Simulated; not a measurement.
Records of electronic-structure calculations.

### Y2CF2 MXene monolayer in a perpendicular field

The cell holds 5 atoms: 2 F, 2 Y and 1 C. Cell: a = 3.554 Å, b = 3.554 Å, c = 23.094 Å, α = 90.0°, β = 90.0°, γ = 120.0°. Vacuum lies along c.

| Property | Result |
| --- | --- |
| method | plane-wave DFT, PBE-D3(BJ), built-in PAW (and 1 further level or step) |
| program | unnamed code |
| settings of one run | cutoff 420 eV, 18×18×1 k-mesh, smearing width 0.02585 eV, 1 layers, stack Y2CF2 MXene monolayer |
| cost | 4 runs, 70 s in all on 2 threads of Intel Xeon Platinum 8559C (Emerald Rapids), shared host (the runs of this entry) |
| notes | The program’s warnings: xc potential rough in thin density. Semilocal functionals give gaps that are too small, and excitons are not included. Spin-orbit coupling is left out. The MXene’s terminations sit over the metal atoms of its far layer; the site over carbon or nitrogen, which some compounds prefer, was not run. |
| gap without field | 1.12 eV |
| ionisation energy, upper face | 4.29 eV |
| electron affinity, upper face | 3.17 eV |
| equivalent conductor thickness, atoms held | 5.20 Å |

The induced dipole equals that of a perfect conductor 5.20 Å thick, while the outer atoms lie 5.09 Å apart; an out-of-plane ε follows only once a thickness t is chosen, by 1 − 1/ε = 5.20 Å / t. The gap stays within 0.01 eV of 1.12 eV over the fields run, up to 0.1 V/Å in size.

## V2CO2 MXene monolayer in a perpendicular field

The cell holds 5 atoms: 2 O, 2 V and 1 C. Its edges and angles: a = 2.876 Å, b = 2.876 Å, c = 22.416 Å, α = 90.0°, β = 90.0°, γ = 120.0°. Vacuum lies along c.

```xyz
5
Lattice="2.8763 0.0000 0.0000 -1.4382 2.4910 0.0000 0.0000 0.0000 22.4162" Properties=species:S:1:pos:R:3
O     0.0000    1.6607    9.0000
V     1.4382    0.8303   10.0233
C     0.0000    0.0000   11.2081
V     0.0000    1.6607   12.3929
O     1.4382    0.8303   13.4162
```

| Item | Value |
| --- | --- |
| method | plane-wave DFT, PBE-D3(BJ), built-in PAW (and 1 further level or step) |
| program | unnamed code |
| settings of one run | cutoff 420 eV, 18×18×1 k-mesh, smearing width 0.02585 eV, 1 layers, stack V2CO2 MXene monolayer |
| cost | 4 runs, 88 s in all on 2 threads of Intel Xeon Platinum 8559C (Emerald Rapids), shared host (the runs of this entry) |
| notes | The program’s warnings: xc potential rough in thin density. The first relaxation ran with spin and lost its moment, and the later runs have none; other magnetic states were not tried. The MXene’s terminations sit over the metal atoms of its far layer; the site over carbon or nitrogen, which some compounds prefer, was not run. |
| gap without field | none |
| work function, upper face | 6.60 eV |
| equivalent conductor thickness, atoms held | 5.49 Å |

The induced dipole equals that of a perfect conductor 5.49 Å thick, while the outer atoms lie 4.42 Å apart. There is no gap over 0.03 eV, with or without the field.

[Logs are printed without paths, hosts, clocks, repeated set-up lines and the standing remarks that a program may print on its own settings, such as how far it seeks lower states.]

[Hosts, paths, dates, database ids (printed as entryN), source tags and the programs' standing remarks are cut or masked in the printed files.]

[Maps of the electrostatic potential energy from the program leave out the sawtooth potential of an applied field or a dipole correction, so their vacuum need not be flat; planar profiles and work functions include it.]
